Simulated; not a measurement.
## Simulated STM of W(110)-(rectangular two-atom cell)-Br, hollow site

Wanted: filled- and empty-state images of W(110)-(rectangular two-atom cell)-Br, hollow site.

Calculated with an electronic-structure code; plane-wave DFT, r2SCAN, built-in PAW, in the first sound run; inputs show where later runs differ.

**1. The structure**

The cell holds 9 atoms: 8 W and 1 Br. Its edges and angles: a = 4.469 Å, b = 3.160 Å, c = 26.145 Å, α = 90.0°, β = 90.0°, γ = 90.0°. Vacuum lies along c.

**2. Relaxation**

The structure is relaxed first, because levels and dipoles at a surface follow the positions of the outer atoms.

File input.yaml:

```yaml
crystal:
  lattice:
    - [4.4689148571, 0.0, 0.0]
    - [0.0, 3.16, 0.0]
    - [0.0, 0.0, 26.1450572121]
  atoms:
    - { symbol: W, position: [0.0, 0.0, 0.3251092522] }
    - { symbol: W, position: [0.5, 0.5, 0.3251092522] }
    - { symbol: W, position: [0.0, 0.5, 0.4105731092] }
    - { symbol: W, position: [0.5, 0.0, 0.4105731092] }
    - { symbol: W, position: [0.0, 0.0, 0.4960369661] }
    - { symbol: W, position: [0.5, 0.5, 0.4960369661] }
    - { symbol: W, position: [0.0, 0.5, 0.581500823] }
    - { symbol: W, position: [0.5, 0.0, 0.581500823] }
    - { symbol: Br, position: [0.84, 0.0, 0.6748907478] }
kpoints:
  mp_grid: { grid: [6, 9, 1] }
hamiltonian:
  xc: r2scan
scf:
  occupations: { method: fermi_dirac, width: 0.1 }
  convergence: { dr2_threshold: 1.0e-08 }
efield:
  axis: 3
  dipole_correction: true
  ramp_position: 0.97
  ramp_width: 0.06
relax:
  f_tol: 0.015
  max_steps: 90
  constraints: [{ sites: [0, 1, 2, 3] }]
output:
  write_potential: true
  write_density: true
  volumetric_format: npy
```

Started as:

```console
> dft run input.yaml --threads 4 --pin off --max-ram 6144MiB --backend cpu --events-out ev --progress --plain --runs-dir out
```

Numbers of over 12 decimals in the logs are rounded to 6 here.

The program printed:

```text
Engine: dft, aarch64-unknown-linux-gnu
Pseudopotentials: kind: paw
Pseudopotential: W, paw, valence charge 14, recommended cutoff 500 eV (meta_gga), W.paw
Pseudopotential: Br, paw, valence charge 7, recommended cutoff 500 eV (meta_gga), Br.paw
Functional definition: r2SCAN
  parameter k0 = 0.174
  parameter k1 = 0.065
  parameter a1 = 4.9479
  exchange = r2scan_x(k0 = k0, k1 = k1, a1 = a1)
  correlation = r2scan_c
Crystal: 9 atoms, lattice volume = 369.215 Å³
Basis set: ecut = 500 eV, 9309 PW (Γ), exchange–correlation on 144×96×768 points (64 copies of the dense FFT grid, shifted against one another)
Bands: 72, of which v1, the nominal top of the filled ones, is band 60 counted from 1 (59 counted from 0)
Symmetry: 2 space group operations
Space group: Pm (ITA 6), of the structure as read, at distance tolerance 7.2e-5 Å
k-points: 20 of 54 (time reversal used)
Non-local potential: W, projectors of the file, l = 0: 3, l = 1: 2, l = 2: 2, l = 3: 1
Non-local potential: Br, projectors of the file, l = 0: 2, l = 1: 2, l = 2: 2
PAW form: soft (Blöchl's): semilocal exchange-correlation on the pseudo side does not see the compensation charge
PAW frozen core: W, regenerated for the run's functional (the file was generated under x = pbe(κ = 0.804, μ = 0.219515), c = pbe(β = 0.066725))
PAW frozen core: Br, regenerated for the run's functional (the file was generated under x = pbe(κ = 0.804, μ = 0.219515), c = pbe(β = 0.066725))
PAW one-centre angular grid: W, 590 points (default); XC on 160 Gauss nodes
PAW one-centre angular grid: Br, 302 points (default); XC on 160 Gauss nodes
Initial density: superposition of atomic densities (neutral atoms: chi_scale 0, normalization atom), corrected by the library's trained network
Initial wavefunctions: pseudopotential atomic-orbital guess
Functional: x = r2scan, c = r2scan; τ floored in thin density (d = 2e-4 eV/Å³)
SCF iter   1: F=—  HF=-85966.738090 eV  |F-HF|=—  |Δ(HF+E_count)|=         —  Δρ=9.20e-3  dr2=2.71e0  dr2_τ=4.11e-1  ethr=1.77e-3  p=0.012 e·Å  D=5.70e-3 V/Å  ΔV_dip=-0.15 eV  dr2_dipole=7.04e-2  V_vac-E_F(+/−)=5.04/5.19 eV  ⟨swp⟩=9.2  Hψ=7256  notcnv=0
efield: sawtooth ramp at fractional position 0.9700 (set: `efield.ramp_position`, or a place that a band, a saddle search or an elastic batch's reference lends), width 0.0600; the density the first Hamiltonian is built on has a dipole p = 0.012 e·Å; the dipole correction subtracts the counter field D = 5.70e-3 V/Å, which shifts the + side's vacuum level by -0.15 eV against the − side's; the planar-averaged density in the ramp window peaks in size at 2.5e-5 e/Å³
preconditioner: auto → LDOS  [metal: Δε(μ)=0.005 eV  Ē_g=5.536 eV  σ=0.100 eV  W_gap=0.01  n_scr=66 (ndim 8)  ℏωp=14.3 eV  f_vac=0.530  D(μ)=6.54/eV (n_scr^D=32)  β→1.0]
SCF iter   2: F=—  HF=-85966.758918 eV  |F-HF|=—  |Δ(HF+E_count)|=   2.08e-2  Δρ=2.90e-3  dr2=1.46e-1  dr2_τ=3.91e-2  ethr=1.77e-3  p=-0.003 e·Å  D=-1.67e-3 V/Å  ΔV_dip=0.04 eV  dr2_dipole=3.67e-3  V_vac-E_F(+/−)=5.03/4.98 eV  ⟨swp⟩=2.5  Hψ=1873  notcnv=0
SCF iter   3: F=—  HF=-85966.766084 eV  |F-HF|=—  |Δ(HF+E_count)|=   7.17e-3  Δρ=8.25e-4  dr2=1.22e-2  dr2_τ=6.20e-4  ethr=1.23e-4  p=-0.002 e·Å  D=-1.09e-3 V/Å  ΔV_dip=0.03 eV  dr2_dipole=9.78e-4  V_vac-E_F(+/−)=5.01/4.99 eV  ⟨swp⟩=2.0  Hψ=2113  notcnv=0
SCF iter   4: F=—  HF=-85966.766234 eV  |F-HF|=—  |Δ(HF+E_count)|=   1.50e-4  Δρ=2.95e-4  dr2=6.60e-4  dr2_τ=4.81e-5  ethr=1.02e-5  p=-0.002 e·Å  D=-1.09e-3 V/Å  ΔV_dip=0.03 eV  dr2_dipole=5.82e-6  V_vac-E_F(+/−)=5.02/4.99 eV  ⟨swp⟩=3.4  Hψ=2548  notcnv=0
SCF iter   5: F=—  HF=-85966.766285 eV  |F-HF|=—  |Δ(HF+E_count)|=   5.09e-5  Δρ=1.25e-4  dr2=1.27e-4  dr2_τ=1.07e-5  ethr=5.54e-7  p=-0.002 e·Å  D=-1.04e-3 V/Å  ΔV_dip=0.03 eV  dr2_dipole=1.18e-5  V_vac-E_F(+/−)=5.02/4.99 eV  ⟨swp⟩=2.8  Hψ=2713  notcnv=0
SCF iter   6: F=—  HF=-85966.766310 eV  |F-HF|=—  |Δ(HF+E_count)|=   2.49e-5  Δρ=3.71e-5  dr2=1.60e-5  dr2_τ=1.30e-6  ethr=1.07e-7  p=-0.002 e·Å  D=-9.75e-4 V/Å  ΔV_dip=0.03 eV  dr2_dipole=2.81e-6  V_vac-E_F(+/−)=5.02/4.99 eV  ⟨swp⟩=2.8  Hψ=2671  notcnv=0
SCF iter   7: F=—  HF=-85966.766308 eV  |F-HF|=—  |Δ(HF+E_count)|=   2.04e-6  Δρ=1.28e-5  dr2=9.77e-7  dr2_τ=8.90e-8  ethr=1.34e-8  p=-0.002 e·Å  D=-9.69e-4 V/Å  ΔV_dip=0.03 eV  dr2_dipole=8.20e-8  V_vac-E_F(+/−)=5.02/4.99 eV  ⟨swp⟩=2.2  Hψ=2183  notcnv=0
SCF iter   8: F=—  HF=-85966.766720 eV  |F-HF|=—  |Δ(HF+E_count)|=   4.12e-4  Δρ=5.50e-6  dr2=2.32e-7  dr2_τ=2.89e-8  ethr=8.21e-10  p=-0.002 e·Å  D=-9.51e-4 V/Å  ΔV_dip=0.02 eV  dr2_dipole=7.15e-9  V_vac-E_F(+/−)=5.02/4.99 eV  ⟨swp⟩=3.0  Hψ=2934  notcnv=0
SCF iter   9: F=—  HF=-85966.766720 eV  |F-HF|=—  |Δ(HF+E_count)|=   3.76e-8  Δρ=1.73e-6  dr2=3.59e-8  dr2_τ=3.13e-9  ethr=1.95e-10  p=-0.002 e·Å  D=-9.53e-4 V/Å  ΔV_dip=0.02 eV  dr2_dipole=6.49e-9  V_vac-E_F(+/−)=5.02/4.99 eV  ⟨swp⟩=2.8  Hψ=2428  notcnv=0
SCF iter  10: F=-85966.766720 eV  HF=-85966.766720 eV  |F-HF|=7.81e-9  |Δ(HF+E_count)|=   6.96e-9  Δρ=7.37e-7  dr2=8.73e-9  dr2_τ=7.11e-10  ethr=8.40e-12  p=-0.002 e·Å  D=-9.54e-4 V/Å  ΔV_dip=0.02 eV  dr2_dipole=2.46e-9  V_vac-E_F(+/−)=5.02/4.99 eV  ⟨swp⟩=11.8  Hψ=11211  notcnv=0
SCF 1 converged in 10 iterations: F = -85966.766720 eV  dr2 = 8.73e-9
  greatest PAW one-centre occupation: 0.999 electrons in one spin orbital (limit 2), on the W atom at site 0 (counted from 0), in its partial waves of l = 0
relax step   1: F+E_penalty+E_count = -85966.76671996 eV  Δ(F+E_penalty+E_count) = +0.000e0 eV  max|allowed force component| = 1.668e0 eV/Å  Δτ_max = 0.0000 Å  (10 SCF iters, accepted)
Initial density: handed on by an earlier stage of this run
Initial wavefunctions: those handed on with the density
iter 1 solved again at ethr=5.35e-4 eV; its pass at ethr=3.10e-3 eV (dr2=6.37e-1 eV) is discarded
SCF iter   1: F=—  HF=-85966.539446 eV  |F-HF|=—  |Δ(HF+E_count)|=         —  Δρ=7.05e-3  dr2=6.44e-1  dr2_τ=1.89e0  ethr=5.35e-4  p=-0.002 e·Å  D=-9.54e-4 V/Å  ΔV_dip=0.02 eV  dr2_dipole=1.03e-1  V_vac-E_F(+/−)=4.99/4.96 eV  ⟨swp⟩=1.9  Hψ=5851  notcnv=0
efield: sawtooth ramp at fractional position 0.9700 (set: `efield.ramp_position`, or a place that a band, a saddle search or an elastic batch's reference lends), width 0.0600; the density the first Hamiltonian is built on has a dipole p = -0.002 e·Å; the dipole correction subtracts the counter field D = -9.54e-4 V/Å, which shifts the + side's vacuum level by +0.02 eV against the − side's; the planar-averaged density in the ramp window peaks in size at 5.5e-7 e/Å³
[...]
preconditioner: auto → LDOS  [metal: Δε(μ)=0.002 eV  Ē_g=5.787 eV  σ=0.100 eV  W_gap=0.01  n_scr=66 (ndim 8)  ℏωp=14.3 eV  f_vac=0.542  D(μ)=5.44/eV (n_scr^D=26)  β→1.0]
SCF iter   2: F=—  HF=-85967.163532 eV  |F-HF|=—  |Δ(HF+E_count)|=   3.86e-3  Δρ=2.73e-4  dr2=7.13e-4  dr2_τ=2.21e-5  ethr=9.70e-7  p=0.072 e·Å  D=3.53e-2 V/Å  ΔV_dip=-0.92 eV  dr2_dipole=4.09e-6  V_vac-E_F(+/−)=4.07/4.99 eV  ⟨swp⟩=3.0  Hψ=3443  notcnv=0
SCF iter   3: F=—  HF=-85967.163389 eV  |F-HF|=—  |Δ(HF+E_count)|=   1.43e-4  Δρ=7.26e-5  dr2=1.63e-5  dr2_τ=2.88e-6  ethr=5.99e-7  p=0.072 e·Å  D=3.54e-2 V/Å  ΔV_dip=-0.92 eV  dr2_dipole=9.27e-8  V_vac-E_F(+/−)=4.07/4.99 eV  ⟨swp⟩=2.2  Hψ=2348  notcnv=0
SCF iter   4: F=—  HF=-85967.163397 eV  |F-HF|=—  |Δ(HF+E_count)|=   8.00e-6  Δρ=2.05e-5  dr2=2.55e-6  dr2_τ=2.04e-7  ethr=1.37e-8  p=0.072 e·Å  D=3.54e-2 V/Å  ΔV_dip=-0.92 eV  dr2_dipole=5.03e-8  V_vac-E_F(+/−)=4.07/4.99 eV  ⟨swp⟩=3.0  Hψ=3059  notcnv=0
SCF iter   5: F=—  HF=-85967.163807 eV  |F-HF|=—  |Δ(HF+E_count)|=   4.09e-4  Δρ=6.22e-6  dr2=3.31e-7  dr2_τ=4.05e-8  ethr=2.15e-9  p=0.072 e·Å  D=3.54e-2 V/Å  ΔV_dip=-0.93 eV  dr2_dipole=1.99e-9  V_vac-E_F(+/−)=4.07/4.99 eV  ⟨swp⟩=3.1  Hψ=3092  notcnv=0
SCF iter   6: F=—  HF=-85967.163807 eV  |F-HF|=—  |Δ(HF+E_count)|=   2.11e-8  Δρ=2.09e-6  dr2=1.45e-8  dr2_τ=1.65e-9  ethr=2.78e-10  p=0.072 e·Å  D=3.54e-2 V/Å  ΔV_dip=-0.92 eV  dr2_dipole=1.64e-9  V_vac-E_F(+/−)=4.07/4.99 eV  ⟨swp⟩=2.5  Hψ=2433  notcnv=0
SCF iter   7: F=-85967.163807 eV  HF=-85967.163807 eV  |F-HF|=8.44e-10  |Δ(HF+E_count)|=   1.81e-8  Δρ=8.74e-7  dr2=5.59e-9  dr2_τ=6.84e-10  ethr=8.40e-12  p=0.072 e·Å  D=3.54e-2 V/Å  ΔV_dip=-0.92 eV  dr2_dipole=4.07e-11  V_vac-E_F(+/−)=4.07/4.99 eV  ⟨swp⟩=11.8  Hψ=11255  notcnv=0
SCF 5 converged in 7 iterations: F = -85967.163807 eV  dr2 = 5.59e-9
relax step   5: F+E_penalty+E_count = -85967.16380689 eV  Δ(F+E_penalty+E_count) = -4.345e-4 eV  max|allowed force component| = 1.101e-2 eV/Å  Δτ_max = 0.0072 Å  (7 SCF iters, accepted)
NSCF: frozen V_eff on 20 k-points
the band table was solved once a step of the walk had ended and its energy, with any forces and stress, was formed, with the checks that follow a solve (7099 applications of the Hamiltonian). They found nothing against the state; the energy, forces and stress were not computed again (output.eigenvalues in the input reference)
iter 1 solved again at ethr=4.65e-12 eV; its pass at ethr=3.10e-3 eV (dr2=5.53e-9 eV) is discarded
SCF iter   1: F=—  HF=-85967.163807 eV  |F-HF|=—  |Δ(HF+E_count)|=         —  Δρ=8.74e-7  dr2=5.59e-9  dr2_τ=6.84e-10  ethr=4.65e-12  p=0.072 e·Å  D=3.54e-2 V/Å  ΔV_dip=-0.92 eV  dr2_dipole=4.07e-11  V_vac-E_F(+/−)=4.07/4.99 eV  ⟨swp⟩=2.5  Hψ=6704  notcnv=0
efield: sawtooth ramp at fractional position 0.9700 (kept from the solve that this one continues, or follows in the run), width 0.0600; the density the first Hamiltonian is built on has a dipole p = 0.072 e·Å; the dipole correction subtracts the counter field D = 3.54e-2 V/Å, which shifts the + side's vacuum level by -0.92 eV against the − side's; the planar-averaged density in the ramp window peaks in size at 2.0e-6 e/Å³
preconditioner: auto → LDOS  [metal: Δε(μ)=0.003 eV  Ē_g=5.787 eV  σ=0.100 eV  W_gap=0.01  n_scr=66 (ndim 8)  ℏωp=14.3 eV  f_vac=0.542  D(μ)=5.45/eV (n_scr^D=26)  β→1.0]
SCF iter   2: F=-85967.163807 eV  HF=-85967.163807 eV  |F-HF|=4.45e-9  |Δ(HF+E_count)|=   2.72e-9  Δρ=8.45e-7  dr2=6.58e-9  dr2_τ=7.28e-10  ethr=4.65e-12  p=0.072 e·Å  D=3.54e-2 V/Å  ΔV_dip=-0.92 eV  dr2_dipole=4.06e-13  V_vac-E_F(+/−)=4.07/4.99 eV  ⟨swp⟩=11.1  Hψ=10402  notcnv=0
SCF 6 converged in 2 iterations: F = -85967.163807 eV  dr2 = 6.58e-9
NSCF: frozen V_eff on 20 k-points
the band table was solved once a step of the walk had ended and its energy, with any forces and stress, was formed, with the checks that follow a solve (6852 applications of the Hamiltonian). They found nothing against the state; the energy, forces and stress were not computed again (output.eigenvalues in the input reference)
WARN: The output density's exchange-correlation potential varies sharply where the density is thin. Do not read a vacuum level from v_tot or v_xc, or from such a field of the output density. On a cell that repeats whose density bears no net charge and no dipole along the vacuum's axis use v_es (v_loc + v_h of the components); under efield.dipole_correction with no amplitude use v_es + v_field, which holds any externa [...]
SCF converged after 2 iterations
Free energy (F): -85967.163807 eV
Harris-Foulkes:  -85967.163807 eV  (|F-HF|=4.45e-9)
Internal energy: -85966.983641 eV  (E = F + TS)
E sigma→0 (E₀):  -85967.073724 eV
Entropy (-TS):   -0.180166 eV (-20.018 meV/atom)
Fermi energy:    5.576851 eV
Dipole field:    D = 0.035372 V/Å  (p = 0.072174 e·Å, saw-weighted, corrected)
Work function:   Φ+ = 4.0673 eV   Φ− = 4.9921 eV
Levels:          The Fermi level and band energies are counted from a zero that moves with the ramp; work functions are not
--- Per-component energies (eV) ---
  E_band       = -2670.512848
  E_kinetic    = 3731.845493
  E_local      = -164357.464794  (includes V_loc(G=0)·N_el)
  E_nonlocal   = 84.339888
  E_hartree    = 80508.179250
  E_xc         = -2236.951678
  E_vxc        = -2185.607240  (∫ρ·V_xc dr)
  E_paw        = -71016.262180  (= ΣΔE_a)
  E_vpaw       = -1076.981882  (= ΣTr[D̂ρ^β])
  E_aug_tail   = -0.000416  (compensation charges beyond the density's cutoff)
  E_vtau       = 113.190672  (kinetic-family band-sum trace: ∫τ·v_τ [+ j·A + Jᵃ·Aᵃ] dr)
  E_efield     = 0.001276  (sawtooth field / dipole correction)
  E_vefield    = 3.807643  (∫n·V_field dr)
  E_ewald      = 67324.191303
  E_core_change = -4.861784  (= ΣΔE_core)
  E_smearing   = -0.180166  (= −TS)
  E_closure    = 0.000000  (closes the sum)
  Σ components = -85967.163807   (vs F -85967.163807, Δ=0.00e0)
--- Forces (eV/Å), atoms counted from 1 ---
  atom   1  W     -0.02978076    -0.00000000     0.53281076
  atom   2  W      0.00225570    -0.00000000     0.59433504
  atom   3  W     -0.02590849     0.00000000    -0.43983694
  atom   4  W      0.05642074     0.00000000    -0.68626343
  atom   5  W     -0.00881685     0.00000000    -0.00251037
  atom   6  W      0.00241585    -0.00000000    -0.00214966
  atom   7  W      0.01100373     0.00000000     0.00827917
  atom   8  W     -0.00527933    -0.00000000    -0.00841688
  atom   9  Br    -0.00230522    -0.00000000     0.00378509
  max |Σ_I F_I| component: 3.28e-5 eV/Å
--- Band table (eV; the first three rows and the last of 20) ---
  k-point 0: bands = [... 56 lower, 4.8207, 5.4508, 5.8879, 6.2623, 6.3385, 6.8225, 6.8457, 7.0843, ... 8 higher]
  k-point 1: bands = [... 56 lower, 4.8955, 5.3809, 5.5376, 5.7374, 6.6393, 6.8408, 7.0895, 7.3309, ... 8 higher]
  k-point 2: bands = [... 56 lower, 4.4346, 4.8140, 5.2566, 5.8329, 5.9926, 6.2987, 6.8705, 7.4394, ... 8 higher]
  k-point 19: bands = [... 56 lower, 5.7741, 6.0493, 6.0722, 7.1655, 7.4333, 7.5085, 7.7128, 7.7856, ... 8 higher]
--- Relaxed structure (5 steps of the walk, 5 accepted, 0 SCFs on fresh bases) ---
  F+E_penalty+E_count = -85967.16380689 eV   max|allowed force component| = 1.101e-2 eV/Å
  atoms:
    - { symbol: W, position: [0.0, 0.0, 0.325109] }
    - { symbol: W, position: [0.5, 0.500000, 0.325109] }
    - { symbol: W, position: [0.0, 0.500000, 0.410573] }
    - { symbol: W, position: [0.5, 0.0, 0.410573] }
    - { symbol: W, position: [0.00394932, -2.686598278401075e-19, 0.496329] }
    - { symbol: W, position: [0.502060, 0.500000, 0.496994] }
    - { symbol: W, position: [0.018878, 0.500000, 0.581888] }
    - { symbol: W, position: [0.494359, 2.309634737849556e-18, 0.578986] }
    - { symbol: Br, position: [0.819323, 1.2671579302383069e-17, 0.661096] }
```

Run time: 6.1 min. Hardware: 4 threads of Arm Neoverse N1, shared host; peak memory 1.8 GiB; 22 min of CPU time.

This run has no spin polarisation although its electron count is odd.

The steps of the relaxation:

```
step  energy less that of the first step (eV)  largest force component (eV/Å)
   1                                   0.0000                          1.6683
   2                                  -0.3020                          0.8196
   3                                  -0.3825                          0.3304
   4                                  -0.3967                          0.0620
   5                                  -0.3971                          0.0110
```

Forces are held to the 2 operations that the run works with; a distortion that breaks them can't arise in this run.

The atoms that moved most (Å):

```
atom      dx     dy      dz  length
 Br9  -0.092  0.000  -0.361   0.372
  W7   0.084  0.000   0.010   0.085
  W8  -0.025  0.000  -0.066   0.070
  W6   0.009  0.000   0.025   0.027
  W5   0.018  0.000   0.008   0.019
```

Numbers from this step:

```
energy at zero smearing        : -85967.0737 eV
work function, upper face      : 4.067 eV
work function, lower face      : 4.992 eV
dipole along the normal        : 0.07217 e·Å
step between the vacuum levels : -0.9248 eV
```

The relaxation took 5 steps and lowered the energy by 0.40 eV; the largest force on the free atoms ends at 0.011 eV/Å.

The work function of the upper face is 4.07 eV.

[end of part 1 of 3]

[Logs are printed without paths, hosts, clocks, repeated set-up lines and the standing remarks that a program may print on its own settings, such as how far it seeks lower states.]

[Hosts, paths, dates, database ids (printed as entryN), source tags and the programs' standing remarks are cut or masked in the printed files.]
